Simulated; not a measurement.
# What other settings do to the phonons of AlBiSe3 (model cell, started as cubic perovskite with Al in the octahedra), part 2 of 2

Aim: a phonon run on AlBiSe3 (model cell, started as cubic perovskite with Al in the octahedra) at the usual settings, then tests of other inputs against it.

DFT PBEsol, scalar-relativistic, plane waves, PAW.

So far, highest frequency on the path or at a solved wavevector (cm⁻¹): step 2 (phonons on a q mesh) 341; step 3 (test: first element's mass doubled) 341.

The structure was built from a prototype and need not be the compound's stable phase.

**4. Test: another q mesh**

The change under test: another q mesh. The response couples k to k + q. Against the base run the input also has a cap on SCF iterations.

input.yaml

```yaml
crystal:
  lattice:
    - [4.8529979444, 0.0, 0.0]
    - [0.0, 4.8529979444, 0.0]
    - [0.0, 0.0, 4.8529979444]
  atoms:
    - { symbol: Bi, position: [0.0, 0.0, 0.0] }
    - { symbol: Al, position: [0.5, 0.5, 0.5] }
    - { symbol: Se, position: [0.5, 0.5, 0.0] }
    - { symbol: Se, position: [0.5, 0.0, 0.5] }
    - { symbol: Se, position: [0.0, 0.5, 0.5] }
kpoints:
  mp_grid: { grid: [6, 6, 6] }
hamiltonian:
  xc: pbesol
scf:
  occupations: { method: methfessel_paxton, width: 0.15 }
  max_iter: 80
output:
  eigenvalues: true
phonons:
  method: dfpt
  qmesh: [5, 5, 5]
  temperatures: { t_max: 1000, t_step: 50 }
  qpath:
    path:
      - [[0.0, 0.0, 0.0], [0.0, 0.5, 0.0], [0.5, 0.5, 0.0], [0.0, 0.0, 0.0], [0.5, 0.5, 0.5], [0.0, 0.5, 0.0]]
      - [[0.5, 0.5, 0.5], [0.5, 0.5, 0.0]]
    npoints: 10
```

The run is started by

```console
$ dft run input.yaml --threads 8 --pin off --max-ram 14336MiB --backend cpu --events-out ev --progress --plain --runs-dir out
```

Numbers of over 12 decimals in the logs are rounded to 6 here.

The program printed:

```text
Warning: the 6x6x6 k mesh does not hold 124 of the 125 requested q, among them q = (0, 0, 0.2) of phonons.qmesh (the mesh's divisions times q: (0, 0, 1.200000)), which it misses, and the deck smears. If the converged state has partly filled bands (fractional occupations, or a band filled at one k or k + q and empty at another: a metal; a gapped crystal whose smearing reaches a band edge, as Fermi-Dirac does for a gap under about twenty widths; or one whose k mesh leaves the Fermi level beyond a band edge at some k + q) the run will refuse this, after the SCF or at the pair pass of the first q whose k + q partners show such bands. [rest of the remark cut]
Warning: the 6x6x6 k mesh does not hold 124 of the 125 requested q, among them q = (0, 0, 0.2) of phonons.qmesh (the mesh's divisions times q: (0, 0, 1.200000)), which it misses. Where each spin channel of the converged state fills one whole number of bands, its own, at every k and k + q (a gapped crystal under scf.occupations.method: fixed, without spin polarisation, is such a state), the run solves such a q all the [...]
zone centre: on kpoints.mp_grid the ground state, and the responses unless they are solved on pairs of k-points, stand on 64 of the mesh's 216 k-points, reduced under 8 symmetry operations, with k and −k counted as one. Each operation leaves every solved displacement unchanged or reverses it
Engine: dft, x86_64-unknown-linux-gnu
Pseudopotentials: kind: paw
Pseudopotential: Bi, paw, valence charge 15, recommended cutoff 420 eV (normal), Bi.paw
Pseudopotential: Al, paw, valence charge 3, recommended cutoff 420 eV (normal), Al.paw
Pseudopotential: Se, paw, valence charge 16, recommended cutoff 420 eV (normal), Se.paw
Functional definition: PBEsol
  exchange = pbesol_x
  correlation = pbesol_c
Crystal: 5 atoms, lattice volume = 114.296 Å³
Basis set: ecut = 420 eV (smoothed over ±3.0 %; plane waves to 437.0 eV, density to 1747.9 eV), 2373 PW (Γ), exchange–correlation on 72×72×72 points (8 copies of the dense FFT grid, shifted against one another)
Bands: 40, of which v1, the nominal top of the filled ones, is band 33 counted from 1 (32 counted from 0)
Symmetry: 48 space group operations
k-points: 64 of 216 (irreducible under 8 space group operations)
Non-local potential: Bi, projectors of the file, l = 0: 2, l = 1: 2, l = 2: 2, l = 3: 2
Non-local potential: Al, projectors of the file, l = 0: 2, l = 1: 2, l = 2: 1
Non-local potential: Se, projectors of the file, l = 0: 2, l = 1: 2, l = 2: 3, l = 3: 1
PAW form: soft (Blöchl's): semilocal exchange-correlation on the pseudo side does not see the compensation charge
PAW frozen core: Bi, regenerated for the run's functional, and the local potential with it (the file was generated under x = pbe(κ = 0.804, μ = 0.219515), c = pbe(β = 0.066725))
[...]
SCF 1 converged in 11 iterations: F = -29039.917698 eV  dr2 = 4.47e-13
[...]
k-points: 20 of 216
[...]
eigensolver tolerance schedule: the retry pair's looser diagonalisation over-reported the residual by 290145.19 of it (diagonalisation noise at an unbounded share of the residual, at the tolerance the schedule requests for it); recorded, not acted on — ethr = c·dr2/N_el stays at c = 1.0e-1
[...]
SCF 2 converged in 9 iterations: F = -29039.917698 eV  dr2 = 3.05e-13
[...]
phonons: the bands overlap, so this run is a metal and interpolates without the dipole-dipole term. If the crystal is really an insulator or semiconductor, its LO-TO splitting is missing
DFPT response loops at Γ: preconditioner auto → Kerker (q_TF=auto, 2.490 Å⁻¹) (partly filled bands, converged f_vac=0.000); β = 1.00, the filter's whole step (`scf.mixing.beta` (0.50) is not read by the response loops under this deck's `scf.mixing.preconditioner`; to damp them name `kerker` or `kerker_dos`, under which they read `scf.mixing.beta`, and type it under 1.00, their step now; both keys bind the ground state too); Broyden in place of MSR1
Step failed. What follows is not a result of the run: it is the report of the last solve that finished, which converged after 11 SCF iterations.
Free energy (F): -29039.917698 eV
Harris-Foulkes:  -29039.917698 eV  (|F-HF|=7.28e-12)
Internal energy: -29039.910495 eV  (E = F + TS)
E sigma→0 (E₀):  -29039.915897 eV
Entropy (-TS):   -0.007203 eV (-1.441 meV/atom)
Fermi energy:    9.644739 eV
--- Per-component energies (eV) ---
  E_band       = -1174.462665
  E_kinetic    = 682.989031
  E_local      = -8483.846860  (includes V_loc(G=0)·N_el)
  E_nonlocal   = -1205.255583
  E_hartree    = 3968.831823
  E_xc         = -500.818433
  E_vxc        = -469.016127  (∫ρ·V_xc dr)
  E_paw        = -16567.178423  (= ΣΔE_a)
  E_vpaw       = 363.005402  (= ΣTr[D̂ρ^β])
  E_aug_tail   = -0.002156  (compensation charges beyond the density's cutoff)
  E_ewald      = -6937.764137
  E_core_change = 3.134243  (= ΣΔE_core)
  E_smearing   = -0.007203  (= −TS)
  E_closure    = 0.000000  (closes the sum)
  Σ components = -29039.917698   (vs F -29039.917698, Δ=0.00e0)
--- Band table (eV; the first three rows and the last of 64) ---
  k-point 0: bands = [... 29 lower, 8.0163, 8.4421, 8.4421, 8.4421, 9.2051, 12.3301, 12.3301, 12.3301, ... 3 higher]
  k-point 1: bands = [... 29 lower, 7.7143, 8.2330, 8.4088, 8.4088, 10.2473, 11.4678, 11.9839, 11.9839, ... 3 higher]
  k-point 2: bands = [... 29 lower, 7.2000, 7.8771, 8.6378, 8.6378, 9.9542, 11.3348, 11.3348, 11.8713, ... 3 higher]
  k-point 63: bands = [... 29 lower, 8.3474, 10.1543, 10.1543, 10.1543, 12.2596, 12.2596, 12.2596, 13.3877, ... 3 higher]
End of that report.
Error: the 6x6x6 k mesh cannot serve 124 of the 125 requested q, among them q = (0, 0, 0.2) of phonons.qmesh (the mesh's divisions times q: (0, 0, 1.200000)), which it misses, and this state has partly filled bands (fractional occupations, or a band filled at one k or k + q and empty at another: a metal; a gapped crystal whose smearing reaches a band edge, as Fermi-Dirac does for a gap under about twenty widths; or one whose k mesh leaves the Fermi level beyond a band edge at some k + q). For such a state the DFPT dynamical matrix is right only where every k + q is again a mesh point; [rest of the remark cut]
```

Elapsed: 3.5 s, on 8 threads of Intel Xeon 6975P-C (Granite Rapids), shared host; peak memory 0.95 GiB.

The run ended with an error after its SCF cycle had converged; no result of it is taken.

The fault put into the input: a q mesh that the k mesh doesn't hold.

**5. Summary of results**

```yaml
highest_optical_mode_at_the_zone_centre_no_lo_to_term_base: 340 cm⁻¹
lowest_optical_zone_centre_mode_base: -114 cm⁻¹
highest_optical_mode_at_the_zone_centre_no_lo_to_term_first_element_s_mass_doubled: 340 cm⁻¹
lowest_optical_zone_centre_mode_first_element_s_mass_doubled: -114 cm⁻¹
```

In words: With first element's mass doubled the modes on the same q mesh, paired by rank, move by up to 20.3 cm⁻¹. With another q mesh the run ended with an error: a q mesh that the k mesh doesn't hold. The base run itself has imaginary modes: it ran to its end, but the structure is not a minimum. With no gap, or one that is small against the smearing, the frequencies hang on the k mesh and the smearing, most of all near Kohn anomalies. Spin-orbit coupling is left out, which can matter for the heavy elements here. A phonon run warned that its eigensolver left some bands unconverged in a pass. The starting cell was built on a prototype and not taken from a measurement, so the phase need not exist. These are harmonic frequencies at zero temperature: anharmonic shifts, linewidths and thermal expansion are left out.

[Logs are printed without paths, hosts, clocks, repeated set-up lines and the standing remarks that a program may print on its own settings, such as how far it seeks lower states.]

[Hosts, paths, dates, database ids (printed as entryN), source tags and the programs' standing remarks are cut or masked in the printed files.]
